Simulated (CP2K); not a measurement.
# NEXAFS of 3-carboxypyridine from linear-response TDDFT, part 2 of 2

Wanted: line positions and strengths at the C K edge of 3-carboxypyridine.

CP2K 2026.2; core excitations of 3-carboxypyridine by linear-response TDDFT with core-valence separation.

So far. Step 2 (Relaxing the start structure): The optimisation converged. Bond lengths (Å): O1–C2 1.223, C2–O3 1.374, C2–C4 1.486, C4–C5 1.402, C4–C9 1.405, C5–C6 1.393, C6–C7 1.398, C7–N8 1.347, N8–C9 1.340, O–H 0.979, C–H 1.088 to 1.093.

## 3. C K edge, PBEh(45%), aug-cc-pVDZ (continued)

Level of this step: core excitations by linear-response TDDFT with core-valence separation, all-electron GAPW, PBEh(45%) (CP2K).

252 basis functions. The leading line of an atom is its first one with 35 % of the strongest within 2.5 eV of its lowest line over the strength cut. The first lines with a strength over 0.0015, states within 0.01 eV together:

| atom | energy (eV) | states | strength, one atom |
| --- | --- | --- | --- |
| C2 (bonded to C and 2 O) | 283.37 | 1 | 0.0677 |
|  | 287.56 | 1 | 0.0017 |
|  | 288.13 | 1 | 0.0128 |
|  | 288.22 | 1 | 0.0034 |
|  | 289.85 | 1 | 0.0045 |
|  | 290.24 | 1 | 0.0079 |
|  | 290.31 | 1 | 0.0058 |
| C4 (bonded to 3 C) | 281.37 | 1 | 0.0338 |
|  | 284.92 | 1 | 0.0195 |
|  | 285.35 | 1 | 0.0028 |
|  | 286.78 | 1 | 0.0035 |
|  | 287.64 | 1 | 0.0041 |
|  | 287.81 | 2 | 0.0104 |
|  | 288.28 | 1 | 0.0070 |
| C5 (bonded to 2 C and H) | 280.87 | 1 | 0.0554 |
|  | 285.13 | 1 | 0.0097 |
|  | 286.26 | 2 | 0.0057 |
|  | 286.68 | 1 | 0.0015 |
|  | 287.02 | 1 | 0.0022 |
|  | 287.73 | 1 | 0.0063 |
|  | 287.91 | 1 | 0.0020 |
| C6 (bonded to 2 C and H) | 281.46 | 1 | 0.0503 |
|  | 284.52 | 1 | 0.0122 |
|  | 285.69 | 1 | 0.0017 |
|  | 285.75 | 1 | 0.0075 |
|  | 285.87 | 1 | 0.0018 |
|  | 286.23 | 2 | 0.0020 |
|  | 287.29 | 1 | 0.0058 |
| C7 (bonded to C, N and H) | 281.38 | 1 | 0.0555 |
|  | 285.52 | 1 | 0.0120 |
|  | 286.52 | 1 | 0.0033 |
|  | 286.53 | 1 | 0.0076 |
|  | 287.13 | 1 | 0.0019 |
|  | 287.48 | 1 | 0.0019 |
|  | 288.21 | 1 | 0.0022 |
| C9 (bonded to C, N and H) | 281.36 | 1 | 0.0582 |
|  | 285.93 | 1 | 0.0067 |
|  | 286.57 | 1 | 0.0069 |
|  | 287.14 | 1 | 0.0026 |
|  | 287.17 | 1 | 0.0017 |
|  | 288.36 | 1 | 0.0027 |
|  | 288.42 | 1 | 0.0082 |

On this uncorrected scale the thresholds (GW2X ionisation energy less its shift, from the run below) lie at C2 290.3, C4 287.1, C5 287.2, C6 286.8, C7 287.6 and C9 287.5 eV; lines above them are discretised continuum.

Broadened with Gaussians of full width 0.5 eV, alike atoms added (oscillator strength per eV; rows of zeros left out):

| E (eV) | sum | C2 | C4 | C5 |
| --- | --- | --- | --- | --- |
| 280.25 | 0.001 | 0.000 | 0.000 | 0.001 |
| 280.50 | 0.023 | 0.000 | 0.000 | 0.023 |
| 280.75 | 0.092 | 0.000 | 0.001 | 0.088 |
| 281.00 | 0.158 | 0.000 | 0.015 | 0.087 |
| 281.25 | 0.315 | 0.000 | 0.054 | 0.022 |
| 281.50 | 0.322 | 0.000 | 0.052 | 0.001 |
| 281.75 | 0.094 | 0.000 | 0.013 | 0.000 |
| 282.00 | 0.007 | 0.000 | 0.001 | 0.000 |
| 282.75 | 0.002 | 0.002 | 0.000 | 0.000 |
| 283.00 | 0.029 | 0.028 | 0.000 | 0.001 |
| 283.25 | 0.110 | 0.108 | 0.000 | 0.002 |
| 283.50 | 0.108 | 0.105 | 0.000 | 0.002 |
| 283.75 | 0.028 | 0.026 | 0.000 | 0.000 |
| 284.00 | 0.004 | 0.002 | 0.000 | 0.000 |
| 284.25 | 0.011 | 0.000 | 0.000 | 0.000 |
| 284.50 | 0.028 | 0.000 | 0.005 | 0.000 |
| 284.75 | 0.043 | 0.000 | 0.027 | 0.004 |
| 285.00 | 0.053 | 0.000 | 0.035 | 0.015 |
| 285.25 | 0.043 | 0.000 | 0.016 | 0.016 |
| 285.50 | 0.043 | 0.000 | 0.005 | 0.004 |
| 285.75 | 0.044 | 0.000 | 0.002 | 0.001 |
| 286.00 | 0.036 | 0.000 | 0.003 | 0.005 |
| 286.25 | 0.037 | 0.000 | 0.003 | 0.011 |
| 286.50 | 0.050 | 0.000 | 0.006 | 0.008 |
| 286.75 | 0.042 | 0.000 | 0.009 | 0.006 |
| 287.00 | 0.035 | 0.000 | 0.006 | 0.006 |
| 287.25 | 0.040 | 0.001 | 0.004 | 0.004 |
| 287.50 | 0.046 | 0.003 | 0.014 | 0.009 |
| 287.75 | 0.064 | 0.008 | 0.029 | 0.019 |
| 288.00 | 0.082 | 0.024 | 0.026 | 0.016 |
| 288.25 | 0.096 | 0.027 | 0.024 | 0.007 |
| 288.50 | 0.071 | 0.008 | 0.017 | 0.006 |
| 288.75 | 0.075 | 0.001 | 0.020 | 0.017 |
| 289.00 | 0.114 | 0.000 | 0.034 | 0.032 |
| 289.25 | 0.107 | 0.001 | 0.035 | 0.025 |
| 289.50 | 0.088 | 0.005 | 0.024 | 0.012 |
| 289.75 | 0.102 | 0.011 | 0.018 | 0.007 |

## 4. GW2X correction, C K edge

Changed: GW2X switched on. The orbitals of the earlier run with this functional and basis are copied in, so most of the SCF is skipped.

run.inp reads:

```
&GLOBAL
  PROJECT mol
  RUN_TYPE ENERGY
  PRINT_LEVEL LOW
  PREFERRED_DIAG_LIBRARY SCALAPACK
&END GLOBAL
&FORCE_EVAL
  &DFT
    BASIS_SET_FILE_NAME EMSL_BASIS_SETS
    POTENTIAL_FILE_NAME POTENTIAL
    AUTO_BASIS RI_XAS MEDIUM
    CHARGE 0
    &MGRID
      CUTOFF 300
      REL_CUTOFF 50
      NGRIDS 5
    &END MGRID
    &QS
      METHOD GAPW
    &END QS
    &POISSON
      PERIODIC NONE
      PSOLVER WAVELET
    &END POISSON
    &SCF
      SCF_GUESS RESTART
      EPS_SCF 1.0E-07
      MAX_SCF 60
    &END SCF
    &XC
      &XC_FUNCTIONAL
        &HYB_GGA_XC_PBEH
          _BETA 0.45
        &END HYB_GGA_XC_PBEH
      &END XC_FUNCTIONAL
      &HF
        FRACTION 0.45
        &MEMORY
          MAX_MEMORY 4800
        &END MEMORY
      &END HF
    &END XC
    &XAS_TDP
      &DONOR_STATES
        DEFINE_EXCITED BY_INDEX
        ATOM_LIST 2 4 5 6 7 9
        STATE_TYPES 1s 1s 1s 1s 1s 1s
        N_SEARCH 9
        LOCALIZE
      &END DONOR_STATES
      TAMM_DANCOFF T
      N_EXCITED 30
      GRID C 150 200
      &KERNEL
        RI_REGION 3
        &XC_FUNCTIONAL
          &HYB_GGA_XC_PBEH
            _BETA 0.45
          &END HYB_GGA_XC_PBEH
        &END XC_FUNCTIONAL
        &EXACT_EXCHANGE
          FRACTION 0.45
        &END EXACT_EXCHANGE
      &END KERNEL
      &GW2X
      &END GW2X
    &END XAS_TDP
    &LOCALIZE
    &END LOCALIZE
  &END DFT
  &SUBSYS
    &CELL
      ABC 15 15 15
      PERIODIC NONE
    &END CELL
    &TOPOLOGY
      &CENTER_COORDINATES
      &END CENTER_COORDINATES
    &END TOPOLOGY
    &COORD
      O     2.656375   -1.128253   -0.402912
      C     1.954663   -0.170047   -0.112588
      O     2.485435    1.056243    0.208555
      C     0.470047   -0.172848   -0.060398
      C    -0.282518    0.968007    0.250064
      C    -1.671048    0.861898    0.268907
      C    -2.251893   -0.376186   -0.020316
      N    -1.546879   -1.483828   -0.319210
      C    -0.211638   -1.369706   -0.336193
      H     3.455717    0.941736    0.142905
      H     0.215588    1.910241    0.469824
      H    -2.297098    1.721614    0.503978
      H    -3.338431   -0.492325   -0.013594
      H     0.361678   -2.266546   -0.579022
    &END COORD
    &KIND O
      BASIS_SET aug-cc-pVDZ
      POTENTIAL ALL
    &END KIND
    &KIND C
      BASIS_SET aug-cc-pVDZ
      POTENTIAL ALL
    &END KIND
    &KIND N
      BASIS_SET aug-cc-pVDZ
      POTENTIAL ALL
    &END KIND
    &KIND H
      BASIS_SET aug-cc-pVDZ
      POTENTIAL ALL
    &END KIND
  &END SUBSYS
&END FORCE_EVAL
```

Run with:

```console
$ OMP_NUM_THREADS=2 cp2k.psmp -i run.inp -o run.out
```

Numbers of over 12 decimals in the logs are rounded to 6 here.

Log:

```text
 [... SCF ...]
 Total energy:                                              -436.450276
 [...]
  # Start of calculations for donor state of type 1s for atom   6 of kind C
    The following localized MO(s) have been associated with the donor state(s)
    based on the overlap with the components of a minimal STO basis:
                                             Spin   MO index     overlap(sum)
                                                1          9          0.97669
    The next best overlap for spin 1 is 0.00000 for MO with index    1
    Mulliken population analysis retricted to the associated MO(s) yields:
                                                  Spin  MO index     charge
                                                     1         9      0.975
    - GW2X correction for donor MO with spin  1 and MO index    9:
                             iteration                convergence (eV)
                                     1                       11.119401
                                     2                        2.098606
                                     3                        0.028900
                                     4                        0.000005
      Final GW2X shift for this donor MO (eV):   5.859206
    Calculations done:
    First singlet XAS excitation energy (eV):                287.316547
    Ionization potentials for XPS (GW2X):                    292.624667
  # Start of calculations for donor state of type 1s for atom   9 of kind C
    The following localized MO(s) have been associated with the donor state(s)
    based on the overlap with the components of a minimal STO basis:
                                             Spin   MO index     overlap(sum)
                                                1          6          0.97924
    The next best overlap for spin 1 is 0.00000 for MO with index    1
    Mulliken population analysis retricted to the associated MO(s) yields:
                                                  Spin  MO index     charge
                                                     1         6      0.978
    - GW2X correction for donor MO with spin  1 and MO index    6:
                             iteration                convergence (eV)
[...]
Final GW2X shift for this donor MO (eV):   5.861261
    Calculations done:
    First singlet XAS excitation energy (eV):                287.224859
    Ionization potentials for XPS (GW2X):                    293.405211
  # Computing the RI 3-center Exchange integrals for batch    2(/   3) of 2 atoms of kind: C
  # Start of calculations for donor state of type 1s for atom   5 of kind C
    The following localized MO(s) have been associated with the donor state(s)
    based on the overlap with the components of a minimal STO basis:
                                             Spin   MO index     overlap(sum)
[...]
The following localized MO(s) have been associated with the donor state(s)
    based on the overlap with the components of a minimal STO basis:
                                             Spin   MO index     overlap(sum)
[...]
The next best overlap for spin 1 is 0.00000 for MO with index    1
    Mulliken population analysis retricted to the associated MO(s) yields:
                                                  Spin  MO index     charge
[...]
- GW2X correction for donor MO with spin  1 and MO index    5:
                             iteration                convergence (eV)
[...]
Final GW2X shift for this donor MO (eV):   5.780012
    Calculations done:
    First singlet XAS excitation energy (eV):                287.159824
    Ionization potentials for XPS (GW2X):                    293.364979
  # Computing the RI 3-center Exchange integrals for batch    3(/   3) of 2 atoms of kind: C
  # Start of calculations for donor state of type 1s for atom   2 of kind C
    The following localized MO(s) have been associated with the donor state(s)
    based on the overlap with the components of a minimal STO basis:
                                             Spin   MO index     overlap(sum)
[...]
The next best overlap for spin 1 is 0.00000 for MO with index    1
    Mulliken population analysis retricted to the associated MO(s) yields:
                                                  Spin  MO index     charge
[...]
- GW2X correction for donor MO with spin  1 and MO index    4:
                             iteration                convergence (eV)
[...]
Final GW2X shift for this donor MO (eV):   6.590398
    Calculations done:
    First singlet XAS excitation energy (eV):                289.960992
    Ionization potentials for XPS (GW2X):                    296.857178
  # Start of calculations for donor state of type 1s for atom   4 of kind C
    The following localized MO(s) have been associated with the donor state(s)
    based on the overlap with the components of a minimal STO basis:
                                             Spin   MO index     overlap(sum)
                                                1          8          0.97782
    The next best overlap for spin 1 is 0.00000 for MO with index    1
    Mulliken population analysis retricted to the associated MO(s) yields:
                                                  Spin  MO index     charge
                                                     1         8      0.976
    - GW2X correction for donor MO with spin  1 and MO index    8:
                             iteration                convergence (eV)
[...]
3                        0.028604
                                     4                        0.000005
      Final GW2X shift for this donor MO (eV):   5.546741
    Calculations done:
    First singlet XAS excitation energy (eV):                286.912303
    Ionization potentials for XPS (GW2X):                    292.598601
  !===========================================================================!
  !     End of TDDFPT driven X-rays absorption spectroscopy calculations      !
  !===========================================================================!
 ENERGY| Total FORCE_EVAL ( QS ) energy [hartree]           -434.349657
```

Elapsed: 81 s, on 2 threads of Arm Neoverse V1, shared host; peak memory 4 GiB.

The closing ENERGY line (-434.350 Ha) differs from the SCF total energy (-436.450 Ha); it is printed after the GW2X step and isn't used here.

Against PBEh(45%) in aug-cc-pVDZ, the leading lines move by +6.59 eV (C2, to 289.96), +5.54 eV (C4, to 286.91), +5.91 eV (C5, to 286.78), +5.86 eV (C6, to 287.32), +5.78 eV (C7, to 287.16) and +5.87 eV (C9, to 287.23).

| atom | GW2X shift (eV) | core ionisation energy (eV) | leading line (eV) | term value (eV) |
| --- | --- | --- | --- | --- |
| C2 | 6.59 | 296.86 | 289.96 | 6.90 |
| C4 | 5.55 | 292.60 | 286.91 | 5.69 |
| C5 | 5.90 | 293.11 | 286.78 | 6.33 |
| C6 | 5.86 | 292.62 | 287.32 | 5.30 |
| C7 | 5.78 | 293.36 | 287.16 | 6.20 |
| C9 | 5.86 | 293.41 | 287.23 | 6.18 |

## 5. Another basis, C K edge

Changed: basis from aug-cc-pVDZ to pc-1.

run.inp reads:

```
&GLOBAL
  PROJECT mol
  RUN_TYPE ENERGY
  PRINT_LEVEL LOW
  PREFERRED_DIAG_LIBRARY SCALAPACK
&END GLOBAL
&FORCE_EVAL
  &DFT
    BASIS_SET_FILE_NAME EMSL_BASIS_SETS
    POTENTIAL_FILE_NAME POTENTIAL
    AUTO_BASIS RI_XAS MEDIUM
    CHARGE 0
    &MGRID
      CUTOFF 300
      REL_CUTOFF 50
      NGRIDS 5
    &END MGRID
    &QS
      METHOD GAPW
    &END QS
    &POISSON
      PERIODIC NONE
      PSOLVER WAVELET
    &END POISSON
    &SCF
      SCF_GUESS ATOMIC
      EPS_SCF 1.0E-07
      MAX_SCF 60
    &END SCF
    &XC
      &XC_FUNCTIONAL
        &HYB_GGA_XC_PBEH
          _BETA 0.45
        &END HYB_GGA_XC_PBEH
      &END XC_FUNCTIONAL
      &HF
        FRACTION 0.45
        &MEMORY
          MAX_MEMORY 4800
        &END MEMORY
      &END HF
    &END XC
    &XAS_TDP
      &DONOR_STATES
        DEFINE_EXCITED BY_INDEX
        ATOM_LIST 2 4 5 6 7 9
        STATE_TYPES 1s 1s 1s 1s 1s 1s
        N_SEARCH 9
        LOCALIZE
      &END DONOR_STATES
      TAMM_DANCOFF T
      N_EXCITED 30
      GRID C 150 200
      &KERNEL
        RI_REGION 3
        &XC_FUNCTIONAL
          &HYB_GGA_XC_PBEH
            _BETA 0.45
          &END HYB_GGA_XC_PBEH
        &END XC_FUNCTIONAL
        &EXACT_EXCHANGE
          FRACTION 0.45
        &END EXACT_EXCHANGE
      &END KERNEL
    &END XAS_TDP
    &LOCALIZE
    &END LOCALIZE
  &END DFT
  &SUBSYS
    &CELL
      ABC 15 15 15
      PERIODIC NONE
    &END CELL
    &TOPOLOGY
      &CENTER_COORDINATES
      &END CENTER_COORDINATES
    &END TOPOLOGY
    &COORD
      O     2.656375   -1.128253   -0.402912
      C     1.954663   -0.170047   -0.112588
      O     2.485435    1.056243    0.208555
      C     0.470047   -0.172848   -0.060398
      C    -0.282518    0.968007    0.250064
      C    -1.671048    0.861898    0.268907
      C    -2.251893   -0.376186   -0.020316
      N    -1.546879   -1.483828   -0.319210
      C    -0.211638   -1.369706   -0.336193
      H     3.455717    0.941736    0.142905
      H     0.215588    1.910241    0.469824
      H    -2.297098    1.721614    0.503978
      H    -3.338431   -0.492325   -0.013594
      H     0.361678   -2.266546   -0.579022
    &END COORD
    &KIND O
      BASIS_SET pc-1
      POTENTIAL ALL
    &END KIND
    &KIND C
      BASIS_SET pc-1
      POTENTIAL ALL
    &END KIND
    &KIND N
      BASIS_SET pc-1
      POTENTIAL ALL
    &END KIND
    &KIND H
      BASIS_SET pc-1
      POTENTIAL ALL
    &END KIND
  &END SUBSYS
&END FORCE_EVAL
```

Log:

```text
 [... SCF ...]
 Total energy:                                              -436.293059
 [...]
  # Start of calculations for donor state of type 1s for atom   6 of kind C
    The following localized MO(s) have been associated with the donor state(s)
    based on the overlap with the components of a minimal STO basis:
                                             Spin   MO index     overlap(sum)
                                                1          9          0.99697
[...]
Mulliken population analysis retricted to the associated MO(s) yields:
                                                  Spin  MO index     charge
                                                     1         8      0.996
    Calculations done:
    First singlet XAS excitation energy (eV):                281.022386
  !===========================================================================!
  !     End of TDDFPT driven X-rays absorption spectroscopy calculations      !
  !===========================================================================!
 ENERGY| Total FORCE_EVAL ( QS ) energy [hartree]           -436.293059
```

It took 90 s on 2 threads; peak memory 1.9 GiB.

Against PBEh(45%) in aug-cc-pVDZ, the leading lines move by -0.23 eV (C2, to 283.14), -0.35 eV (C4, to 281.02), -0.29 eV (C5, to 280.58), -0.34 eV (C6, to 281.12), -0.34 eV (C7, to 281.04) and -0.32 eV (C9, to 281.04); the strength of C2's goes from 0.0677 to 0.0735.

| atom | energy (eV) | states | strength, one atom |
| --- | --- | --- | --- |
| C2 (bonded to C and 2 O) | 283.14 | 1 | 0.0735 |
|  | 287.34 | 1 | 0.0022 |
|  | 287.85 | 1 | 0.0141 |
|  | 288.90 | 1 | 0.0090 |
| C4 (bonded to 3 C) | 281.02 | 1 | 0.0367 |
|  | 284.76 | 1 | 0.0201 |
|  | 286.17 | 1 | 0.0119 |
|  | 287.82 | 1 | 0.0078 |
| C5 (bonded to 2 C and H) | 280.58 | 1 | 0.0587 |
|  | 285.58 | 1 | 0.0198 |
|  | 287.75 | 1 | 0.0040 |
|  | 288.62 | 1 | 0.0097 |
| C6 (bonded to 2 C and H) | 281.12 | 1 | 0.0531 |
|  | 284.87 | 1 | 0.0215 |
|  | 285.67 | 1 | 0.0064 |
|  | 287.91 | 1 | 0.0017 |
| C7 (bonded to C, N and H) | 281.04 | 1 | 0.0591 |
|  | 285.96 | 1 | 0.0235 |
|  | 286.34 | 1 | 0.0076 |
|  | 287.74 | 1 | 0.0033 |
| C9 (bonded to C, N and H) | 281.04 | 1 | 0.0620 |
|  | 286.61 | 1 | 0.0233 |
|  | 287.77 | 1 | 0.0059 |
|  | 288.58 | 1 | 0.0107 |

## 6. The C K edge level by level

| level | exact exchange (%) | C2 (eV) | C4 (eV) | C5 (eV) | C6 (eV) | C7 (eV) | C9 (eV) |
| --- | --- | --- | --- | --- | --- | --- | --- |
| PBEh(45%) | 45 | 283.37 | 281.37 | 280.87 | 281.46 | 281.38 | 281.36 |
| PBEh(45%) + GW2X | 45 | 289.96 | 286.91 | 286.78 | 287.32 | 287.16 | 287.23 |

Leading lines.

## 7. What came out

```
C 1s ionisation energy, PBEh(45%) + GW2X  : C2 296.86, C4 292.60, C5 293.11, C6 292.62, C7 293.36 and C9 293.41 eV
C K edge, leading lines, PBEh(45%) + GW2X : C2 289.96 eV, C4 286.91 eV, C5 286.78 eV, C6 287.32 eV, C7 287.16 eV and C9 287.23 eV
```

What this shows: At PBEh(45%) + GW2X the leading lines run from C5 (bonded to 2 C and H) to C2 (bonded to C and 2 O) over 3.18 eV. Not shown: BHandHLYP at the C K edge, which gave a spurious low root or one that runs against the share of exact exchange. Lines are vertical, at one geometry, with no vibrational structure. GW2X ionisation energies and lines can be off by 1 to 2 eV either way, and a good line position may hide errors that cancel. These values hold no scalar relativity, about 0.1 eV for C 1s. Rydberg lines, and the discretised continuum above threshold, depend on the basis and the box.

[Banner, clock and machine lines of the logs are left out without a mark of their own.]

[Logs are printed without paths, hosts, clocks, repeated set-up lines and the standing remarks that a program may print on its own settings, such as how far it seeks lower states.]

[Hosts, paths, dates, database ids (printed as entryN), source tags and the programs' standing remarks are cut or masked in the printed files.]
